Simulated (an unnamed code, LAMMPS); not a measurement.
# A frame of glassy nearly rigid 56P2O5-19MgO-19BaO-6Cr2O3 (mol %) from 1800 K, run at 300 K (80 atoms) in motion, part 3 of 3

Wanted: a short trajectory of a frame of glassy nearly rigid 56P2O5-19MgO-19BaO-6Cr2O3 (mol %) from 1800 K, run at 300 K (80 atoms) with its pair distributions.

unnamed code; Kohn-Sham DFT, PBE, PAW (set soft_2), plane waves.

The cell: 18 P, 3 Mg, 3 Ba, 2 Cr and 54 O. The starting topology of bonds comes from the classical model. The cell was made at 1800 K but the dynamics is set to 300 K: the trajectory isn't one at 1800 K. Without a Hubbard term or exact exchange, open shells on Cr are likely too delocalised. The Brillouin zone is sampled at Γ only, in a cell whose shortest periodic width is 11 Å.

So far, density (g/cm³): step 5 (distances and neighbours late in the run) 2.83.

**6. Single point at the last frame**

The last frame is solved once more, with the analyses that the dynamics left out.

The input, input.yaml:

```yaml
crystal:
  lattice:
    - [10.56752, 0.0, 0.0]
    - [0.0, 10.56752, 0.0]
    - [0.0, 0.0, 10.56752]
  atoms:
    - { symbol: P, position: [0.23119, 0.20947, 0.69804] }
    - { symbol: P, position: [0.88917, 0.78572, 0.49666] }
    - { symbol: P, position: [0.72882, 0.31312, 0.28168] }
    - { symbol: P, position: [0.05522, 0.43116, 0.64761] }
    - { symbol: P, position: [0.31409, 0.22282, 0.97277] }
    - { symbol: P, position: [0.6138, 0.67231, 0.86157] }
    - { symbol: P, position: [0.68257, 0.59605, 0.60056] }
    - { symbol: P, position: [0.64801, 0.12352, 0.75246] }
    - { symbol: P, position: [0.1896, 0.86206, 0.75629] }
    - { symbol: P, position: [0.2755, 0.85461, 0.21295] }
    - { symbol: P, position: [0.1319, 0.60123, 0.87183] }
    - { symbol: P, position: [0.44194, 0.49937, 0.55329] }
    - { symbol: P, position: [0.62556, 0.90112, 0.18369] }
    - { symbol: P, position: [0.53885, 0.22537, 0.4772] }
    - { symbol: P, position: [0.14703, 0.33441, 0.18691] }
    - { symbol: P, position: [0.47352, 0.97587, 0.39823] }
    - { symbol: P, position: [0.96859, 0.17303, 0.3399] }
    - { symbol: P, position: [0.89956, 0.97893, 0.12063] }
    - { symbol: Mg, position: [0.93147, 0.8094, 0.91394] }
    - { symbol: Mg, position: [0.5148, 0.38759, 0.84254] }
    - { symbol: Mg, position: [0.18819, 0.70971, 0.48884] }
    - { symbol: Ba, position: [0.92812, 0.62501, 0.26255] }
    - { symbol: Ba, position: [0.88882, 0.2883, 0.95141] }
    - { symbol: Ba, position: [0.43742, 0.58859, 0.14305] }
    - { symbol: Cr, position: [0.43102, 0.93043, 0.94651], spin: -3.0 }
    - { symbol: Cr, position: [0.96875, 0.03198, 0.65161], spin: 3.0 }
    - { symbol: O, position: [0.68564, 0.246, 0.16656] }
    - { symbol: O, position: [0.11536, 0.54871, 0.72486] }
    - { symbol: O, position: [0.59779, 0.5307, 0.9126] }
    - { symbol: O, position: [0.95842, 0.10614, 0.46034] }
    - { symbol: O, position: [0.19614, 0.73239, 0.835] }
    - { symbol: O, position: [0.63775, 0.25827, 0.7996] }
    - { symbol: O, position: [0.45581, 0.13022, 0.39622] }
    - { symbol: O, position: [0.45173, 0.47809, 0.6952] }
    - { symbol: O, position: [0.56412, 0.03285, 0.82324] }
    - { symbol: O, position: [0.66381, 0.2439, 0.4037] }
    - { symbol: O, position: [0.36968, 0.09547, 0.98747] }
    - { symbol: O, position: [0.09703, 0.24053, 0.3095] }
    - { symbol: O, position: [0.45856, 0.35306, 0.47312] }
    - { symbol: O, position: [0.2559, 0.73416, 0.29066] }
    - { symbol: O, position: [0.754, 0.9698, 0.16702] }
    - { symbol: O, position: [0.36603, 0.94732, 0.29969] }
    - { symbol: O, position: [0.94599, 0.8441, 0.1005] }
    - { symbol: O, position: [0.59803, 0.15974, 0.60045] }
    - { symbol: O, position: [0.34866, 0.81917, 0.08371] }
    - { symbol: O, position: [0.91796, 0.04844, 0.99768] }
    - { symbol: O, position: [0.00723, 0.63275, 0.93348] }
    - { symbol: O, position: [0.75431, 0.69006, 0.50254] }
    - { symbol: O, position: [0.87123, 0.83011, 0.36415] }
    - { symbol: O, position: [0.24019, 0.42317, 0.24641] }
    - { symbol: O, position: [0.75656, 0.4858, 0.63618] }
    - { symbol: O, position: [0.30799, 0.93328, 0.8148] }
    - { symbol: O, position: [0.74979, 0.71754, 0.89474] }
    - { symbol: O, position: [0.60573, 0.97722, 0.31785] }
    - { symbol: O, position: [0.49759, 0.90583, 0.51232] }
    - { symbol: O, position: [0.54544, 0.96547, 0.08416] }
    - { symbol: O, position: [0.87477, 0.28517, 0.3277] }
    - { symbol: O, position: [0.19933, 0.24003, 0.0741] }
    - { symbol: O, position: [0.95422, 0.07473, 0.22939] }
    - { symbol: O, position: [0.56986, 0.56175, 0.50577] }
    - { symbol: O, position: [0.96248, 0.36827, 0.73634] }
    - { symbol: O, position: [0.50466, 0.754, 0.91763] }
    - { symbol: O, position: [0.61007, 0.67257, 0.7049] }
    - { symbol: O, position: [0.22237, 0.51457, 0.93025] }
    - { symbol: O, position: [0.16766, 0.934, 0.18359] }
    - { symbol: O, position: [0.02884, 0.46423, 0.51252] }
    - { symbol: O, position: [0.18379, 0.3436, 0.64886] }
    - { symbol: O, position: [0.99522, 0.68736, 0.51054] }
    - { symbol: O, position: [0.21651, 0.83244, 0.62246] }
    - { symbol: O, position: [0.8695, 0.8724, 0.60431] }
    - { symbol: O, position: [0.04871, 0.90337, 0.78105] }
    - { symbol: O, position: [0.12159, 0.11249, 0.66143] }
    - { symbol: O, position: [0.71397, 0.44922, 0.30029] }
    - { symbol: O, position: [0.62802, 0.76149, 0.1949] }
    - { symbol: O, position: [0.20833, 0.207, 0.85187] }
    - { symbol: O, position: [0.79811, 0.09472, 0.74677] }
    - { symbol: O, position: [0.40703, 0.33289, 0.97372] }
    - { symbol: O, position: [0.3668, 0.18708, 0.66887] }
    - { symbol: O, position: [0.33342, 0.56328, 0.48442] }
    - { symbol: O, position: [0.02202, 0.37776, 0.13571] }
magnetization:
  spin_polarized: true
kpoints:
  mp_grid: { grid: [1, 1, 1] }
hamiltonian:
  xc: pbe
scf:
  occupations: { method: gaussian, width: 0.05 }
  lower_state_search: "off"
output:
  forces: true
  stress: true
  populations: true
  dos:
    method: { smearing: { sigma: 0.15 } }
    de: 0.1
    projected: { site_lists: { Ba: [Ba], Cr: [Cr], Mg: [Mg], O: [O], P: [P] } }
  eigenvalues: true
  write_density: true
  write_potential: true
  volumetric_format: npy
```

Command:

```console
$ dft run input.yaml --threads 8 --pin off --max-ram 15872MiB --backend cpu --events-out ev --progress --plain --runs-dir out
```

Numbers of over 12 decimals in the logs are rounded to 6 here.

The log of the run:

```text
[...]
Crystal: 80 atoms, lattice volume = 1180.101 Å³
Basis set: ecut = 420 eV, 22983 PW (Γ), exchange–correlation on 144×144×144 points (8 copies of the dense FFT grid, shifted against one another)
Bands: 334, of which v1, the nominal top of the filled ones, is band 251 counted from 1 (250 counted from 0)
Symmetry: 1 space group operations
[...]
k-points: 1
[...]
Starting moments: Σ|m| = 6 μB on 2 of 80 sites
[...]
SCF iter   1: F=—  HF=-74706.479994 eV  |F-HF|=—  |Δ(HF+E_count)|=         —  Δρ=7.02e-2 (↑6.53e-2 ↓7.02e-2)  dr2=3.82e2  dr2_m=2.35e0  M=-0.897 μB ∫|m|=7.119 μB  β_m=0.30  ethr=3.10e-3  ⟨swp⟩=9.5  Hψ=4025  notcnv=0  defer=133
[...]
SCF iter  24: F=-74656.495622 eV  HF=-74656.495622 eV  |F-HF|=1.74e-8  |Δ(HF+E_count)|=   1.19e-9  Δρ=8.16e-7 (↑8.16e-7 ↓6.30e-7)  dr2=2.23e-8  dr2_m=2.14e-9  M=0.226 μB ∫|m|=6.457 μB  ethr=7.30e-12  ⟨swp⟩=8.0  Hψ=4300  notcnv=0
SCF 1 converged in 24 iterations: F = -74656.495622 eV  dr2 = 2.23e-8
[...]
SCF converged after 24 iterations
an eigenvalue changed by more than its tolerance at an iteration that met the thresholds in force, so the SCF went on 1 time: the last check found none over its tolerance
Magnetization: 0.2261 μB (251.1131 up, 250.8869 down)
Absolute magnetization: 6.4727 μB (∫|ρ↑−ρ↓|, with the PAW one-centre terms)
[...]
Per-site moments (μB) at R_I (Å): [(0.00201627, 0.612485), (0.000746245, 0.608541), (1.6882169006499983e-5, 0.602283), (3.46545764334997e-5, 0.617068), (-0.0011769, 0.609096), [...]
Free energy (F): -74656.495622 eV
[...]
Internal energy: -74656.482062 eV  (E = F + TS)
E sigma→0 (E₀):  -74656.488842 eV
Entropy (-TS):   -0.013560 eV (-0.169 meV/atom)
Fermi energy:    4.164191 eV
[...]
--- Forces (eV/Å), atoms counted from 1 ---
  atom   1  P     -1.31512527    -0.16485150     0.82771459
  atom   2  P     -1.85364863    -2.67147289    -0.43714761
  atom   3  P     -0.31985682    -1.14414052     0.31708821
  atom   4  P     -0.83772451    -0.18618641     0.37247953
  atom   5  P     -1.86446259    -0.06398204    -0.67657305
  atom   6  P      2.30566078    -0.29321245     1.88667807
  atom   7  P      2.13469190     0.90517983    -1.69152041
  atom   8  P      1.23048416     0.50245306     0.14197372
  atom   9  P      2.46715184    -0.24396565     2.48058525
  atom  10  P      0.26039358     0.18242802    -2.15183204
  atom  11  P     -0.20118405    -0.29093540    -2.41308384
  atom  12  P     -0.82934947    -0.80345910     0.11811700
  atom  13  P     -0.44386759     1.39682004     0.19092810
  atom  14  P      0.81286469    -0.21086587     2.39517116
[...]
atom  79  O      0.67787269    -0.42219131     1.12281450
  atom  80  O     -0.46059793     0.97045267    -0.36689802
  max |Σ_I F_I| component: 3.97e-5 eV/Å
--- Stress (GPa, compression-positive) ---
       -1.937619      -0.992041       0.356109
       -0.992042       0.160134       0.840708
        0.356107       0.840707      -1.590513
  P = ⅓ Tr σ = -1.1227 GPa (-11.227 kbar)
--- Band table (eV) ---
[...]
--- Löwdin populations: 80 sites ---
  site symbol       q [e]    m [muB]
     0      P      2.8566     0.0073
     1      P      2.8935     0.0043
     2      P      2.8709     0.0000
[...]
79      O      6.9419    -0.0000
  spilling = 0.015861 (of n_electrons = 502.000000)
```

Run time: 61 s. Hardware: 8 threads of Arm Neoverse N1, shared host; peak memory 2.4 GiB; 7.8 min of CPU time.

Numbers from this run:

```yaml
free_energy: -74656.4956 eV
free_energy_per_atom: -933.2062 eV/atom
scf_cycles: 24
pressure: -1.123 GPa
r_m_s_force_component: 0.9897 eV/Å
longest_force: 3.722 eV/Å
fermi_energy: 4.164 eV
levels_partly_filled_by_over_2_per_cent: 2
total_moment: 0.2261 μB
absolute_moment: 6.473 μB
spilling_of_the_projection: 0.01586
```

Neighbours are counted within 2.11 Å (O-P), 3.43 Å (O-Ba), 2.48 Å (O-Mg), 2.73 Å (O-Cr), the cutoffs taken from the dynamics.

Length of the force by element and coordination:

```
element  coordination  atoms  mean length of the force (eV/Å)  spread  least   most
     Ba           all      3                            0.873   0.323  0.419   1.15
     Ba             6      1                             1.15       0   1.15   1.15
     Ba             7      1                             1.05       0   1.05   1.05
     Ba             8      1                            0.419       0  0.419  0.419
     Cr           all      2                             1.36   0.226   1.14   1.59
     Cr             5      1                             1.59       0   1.59   1.59
     Cr             6      1                             1.14       0   1.14   1.14
     Mg           all      3                             1.07  0.0699  0.996   1.16
      O           all     54                             1.45   0.695  0.231   3.72
      O             1      4                             1.47   0.487  0.979   1.97
      O             2     38                             1.46   0.779  0.231   3.72
      O             3     12                             1.41   0.414  0.782   2.32
      P           all     18                             2.00   0.871  0.901   3.51
```

Löwdin charges by element and coordination (they lack the spilled electrons, 0.100 e an atom on average):

```
element  coordination  atoms  mean charge (e)  spread   least    most
     Ba           all      3             1.81  0.0026    1.81    1.81
     Ba             6      1             1.81       0    1.81    1.81
     Ba             7      1             1.81       0    1.81    1.81
     Ba             8      1             1.81       0    1.81    1.81
     Cr           all      2             1.40  0.0154    1.39    1.42
     Cr             5      1             1.39       0    1.39    1.39
     Cr             6      1             1.42       0    1.42    1.42
     Mg           all      3             1.64  0.0057    1.64    1.65
      O           all     54           -0.813  0.0856  -0.990  -0.682
      O             1      4           -0.785  0.0442  -0.846  -0.724
      O             2     38           -0.791  0.0776  -0.945  -0.682
      O             3     12           -0.891  0.0738  -0.990  -0.762
      P           all     18             2.15  0.0358    2.11    2.26
```

Magnetic moments by element and coordination:

```
element  coordination  atoms  mean moment (μB)  spread    least     most
     Ba           all      3           -2.0e-4  3.0e-4  -6.0e-4   1.0e-4
     Ba             6      1                 0       0        0        0
     Ba             7      1            1.0e-4       0   1.0e-4   1.0e-4
     Ba             8      1           -6.0e-4       0  -6.0e-4  -6.0e-4
     Cr           all      2            0.0538    2.31    -2.25     2.36
     Cr             5      1              2.36       0     2.36     2.36
     Cr             6      1             -2.25       0    -2.25    -2.25
     Mg           all      3                 0  1.0e-4  -1.0e-4   1.0e-4
      O           all     54           -8.0e-4   0.004  -0.0172   0.0124
      O             1      4           -0.0012  0.0016  -0.0039   1.0e-4
      O             2     38           -7.0e-4  0.0036  -0.0172   0.0063
      O             3     12           -9.0e-4  0.0057  -0.0106   0.0124
      P           all     18           -1.0e-4  9.0e-4  -0.0016    0.002
```

States in the cell by windows of 1 eV, zero at the Fermi level; the larger projections on atomic orbitals stand beside the total:

```
from (eV)  to (eV)  total up  total down   O p  P p  O s  Cr d  Ba p
      -18      -17       1.9         2.0   0.1  0.8  2.9   0.0   0.0
      -17      -14       0.0         0.0   0.0  0.0  0.0   0.0   0.0
      -14      -13       1.2         1.2   1.3  0.3  0.3   0.0   0.0
      -13      -12       5.7         5.8   4.0  1.0  0.8   0.0   4.6
      -12      -11       9.7         9.7   4.3  1.0  0.8   0.0  12.4
      -11      -10       4.3         4.3   5.4  1.6  0.7   0.0   0.1
      -10       -9       3.5         3.4   4.4  1.3  0.5   0.0   0.0
       -9       -8       4.9         4.8   6.5  1.6  0.7   0.1   0.0
       -8       -7       9.7        10.0  13.4  2.2  2.3   0.4   0.0
       -7       -6      16.1        16.0  23.4  3.6  3.3   0.4   0.1
       -6       -5      19.1        19.0  29.9  3.3  2.8   0.4   0.1
       -5       -4      20.5        20.7  35.9  1.8  1.5   0.7   0.1
       -4       -3      29.3        29.2  52.7  2.0  1.0   1.0   0.1
       -3       -2      27.9        27.8  51.9  1.2  0.4   0.7   0.1
       -2       -1      17.2        16.7  31.4  0.5  0.2   1.1   0.0
       -1        0       4.9         4.8   6.2  0.1  0.1   3.1   0.0
        0        1       1.5         0.6   0.5  0.0  0.1   1.3   0.0
        1        2       0.3         3.3   0.5  0.1  0.1   2.8   0.0
        2        3       4.5         4.5   1.0  0.3  0.6   6.0   0.0
        3        4       2.8         1.5   0.7  0.5  0.6   0.8   0.0
        4        5       6.9         6.9   1.7  1.8  1.2   0.1   0.0
```

Between -26 and -18 eV lie 104 more states.

The stored curve holds about 456 of the 502 electrons; the rest, give or take the few that broadening carries across the Fermi level, lie in deeper levels below its range.

The levels nearest the highest filled one (over half full), pooled over k-points and spins:

```
level less the highest filled one (eV)  occupation
                                -0.868           1
                                -0.852           1
                                -0.788           1
                                -0.428           1
                                -0.171           1
                                     0       0.887
                                0.0856       0.113
                                 0.951           0
                                  1.54           0
                                  1.78           0
                                  1.98           0
                                  1.99           0
```

Spin density in the bc plane at fractional x = 0.442, with atoms of P and Ba and Cr and O within 0.2 Å of it.

Ten even steps from '0' (-2.7 e/Å³) to '9' (0.0 e/Å³), each cell a mean:
```
999999999999999999999999997205
999999999999999999999999998105
999999999999999999999999999778
999999999999999999999999999999
999999999999999999999999999999
999999999999999999999999999999
999999999999999999999999999999
999999999999999999999999999999
999999999999999999999999999999
999999999999999999999999999999
999999999999999999999999999999
999999999999999999999999999999
999999999999999999999999999999
999999999999999999999999999999
999999999999999999999999999999
999999999999999999999999999999
999999999999999999999999999999
999999999999999999999999999999
999999999999999999999999999999
999999999999999999999999999999
999999999999999999999999999999
999999999999999999999999999999
999999999999999999999999999999
999999999999999999999999999878
```
Columns run along b (10.6 Å), rows up along c (10.6 Å). Atoms in or near the plane, at fractional coordinates: P at (0.50, 0.55), Ba at (0.59, 0.14), Cr at (0.93, 0.95), O at (0.13, 0.40), O at (0.48, 0.70), O at (0.35, 0.47).

Electrostatic potential energy in the bc plane at fractional x = 0.442, with atoms of P and Ba and Cr and O within 0.2 Å of it. With pseudopotentials it is smooth inside the atoms' cores, unlike the true potential.

Ten even steps from '0' (-39 eV) to '9' (11 eV), each cell a mean:
```
588899987214899999999988862001
589999998546889999999867861000
789999998877788999999988885223
899999998876678999999999998778
999999999876778999999999999999
999999999888876799999999999999
999999999999820179999999999999
999998899999810069999999999999
999999999999852368999999999999
999999999998730015899999999999
999998888887610004799999998789
889988777522530016899999996468
578777777200375568999999998654
045103778633788889999999998510
033002788999999999999999997400
367447999999999999999999998631
788999999999999888889999998866
999999999999998877778899999888
999999999999988642346889999999
999999999999987410014789999999
999999999999986300003789999999
999999999999987420025799999999
999999999999998754457899998888
788899998546999887788999985334
```
Columns run along b (10.6 Å; values clipped at the 3rd and 97th percentile), rows up along c (10.6 Å). Atoms in or near the plane, at fractional coordinates: P at (0.50, 0.55), Ba at (0.59, 0.14), Cr at (0.93, 0.95), O at (0.13, 0.40), O at (0.48, 0.70), O at (0.35, 0.47).

Mean Löwdin charges: Ba +1.81, Cr +1.40, Mg +1.64, O -0.81, P +2.15 e (they miss 1.6 % of the electrons, so they add up to more than the cell's charge). The cell holds a total moment of 0.226 μB, from site moments of up to 2.4 μB that point both ways; no search proves this magnetic order the lowest. Within 0.4 eV of the Fermi level the largest share is Cr d (68 % of the projected weight).

Local excerpt of 8 atoms (numbers count through the whole input) about O51, which has 1 bonded neighbour where the commonest count for O is 2; x, y, z are measured from there.

```
atom      x      y      z  distance (Å)  bonds  Löwdin charge (e)  moment (μB)     Fx     Fy  Fz (eV/Å)
 O51   0.00   0.00   0.00          0.00      1              -0.77         0.00   0.09  -0.59       0.78
  P7  -0.78   1.17  -0.38          1.45      4               2.15         0.00   2.13   0.91      -1.69
 O60  -1.97   0.80  -1.38          2.54      2              -0.72         0.00  -0.91   0.17      -0.73
 O48  -0.02   2.16  -1.41          2.58      3              -0.76         0.00  -0.07   0.08       1.16
 O63  -1.55   1.97   0.73          2.61      2              -0.72         0.00  -0.52   1.02       0.94
 O61   2.18  -1.24   1.06          2.72      2              -0.93         0.00   0.25  -0.34      -0.10
 O66   2.88  -0.23  -1.31          3.17      2              -0.83         0.00   0.48  -0.82       0.78
  P4   3.16  -0.58   0.12          3.21      4               2.14         0.00  -0.84  -0.19       0.37
```

The column of bonds counts only the pairs O-P within 2.11 Å, O-Ba within 3.43 Å, O-Mg within 2.48 Å, O-Cr within 2.73 Å; other neighbours, such as metal atoms beside each other in a compound, aren't counted, and periodic images can show an atom twice.

**7. Results**

| Property | Result |
| --- | --- |
| mean temperature, second half | 687.2 K |
| temperature swing, second half | 77.79 K |
| mean pressure, second half | -1.85 GPa |
| free energy per atom | -933.2062 eV/atom |
| pressure | -1.123 GPa |
| r.m.s. force component | 0.9897 eV/Å |
| wall time of the 3 DFT runs | 49 min |

What this shows: Over the second half of 130 fs the temperature averages 687 K, falling from about 762 to 591 K (means over the first and last quarter of that half). The mean temperature of 687 K lies well off the 300 K of the input, so the thermostat hasn't yet brought the run to equilibrium. The count of bonds goes from 116 in the first frame to 116 in the last, by one set of cutoffs: 5 pairs passed out of them and 5 came within. The run spans 0.13 ps, too short for its means to be equilibrium values. With the cutoffs above, 50 % of Cr atoms have 5 and as many 6, all Mg atoms have 4 and 70 % of O atoms have 2 bonded neighbours. Counting bonds to P alone, not to Cr, 33 % of the oxygens join two of these atoms and 67 % one.

2 levels are partly filled by over 2 % (at Γ alone), and the list of levels jumps by 0.87 eV between +0.09 and +0.95 eV: the Fermi level sits among few, sparse states, as in an open d or f shell, at a band edge, among defect levels or in a metal whose levels bunch into shells on a coarse mesh. The cell holds a total moment of 0.226 μB, from site moments of up to 2.4 μB that point both ways; no search proves this magnetic order the lowest.

What to keep in mind: In the spin-polarised runs the search for a state of lower energy was switched off. The network of bonds at the start is that of the classical potential that made the cell; in DFT 5 of its 116 bonded pairs passed out of the cutoffs and 5 came within them. The run was spin polarised, started with 1 moments up and 1 down in a pattern of our own, ending at 0.2 μB in the cell; that starting order needn't be the real material's, and it bears on forces, charges and levels. The pressure of a single frame lacks the kinetic term, about 0.64 GPa here.

[Logs are printed without paths, hosts, clocks, repeated set-up lines and the standing remarks that a program may print on its own settings, such as how far it seeks lower states.]

[Hosts, paths, dates, database ids (printed as entryN), source tags and the programs' standing remarks are cut or masked in the printed files.]
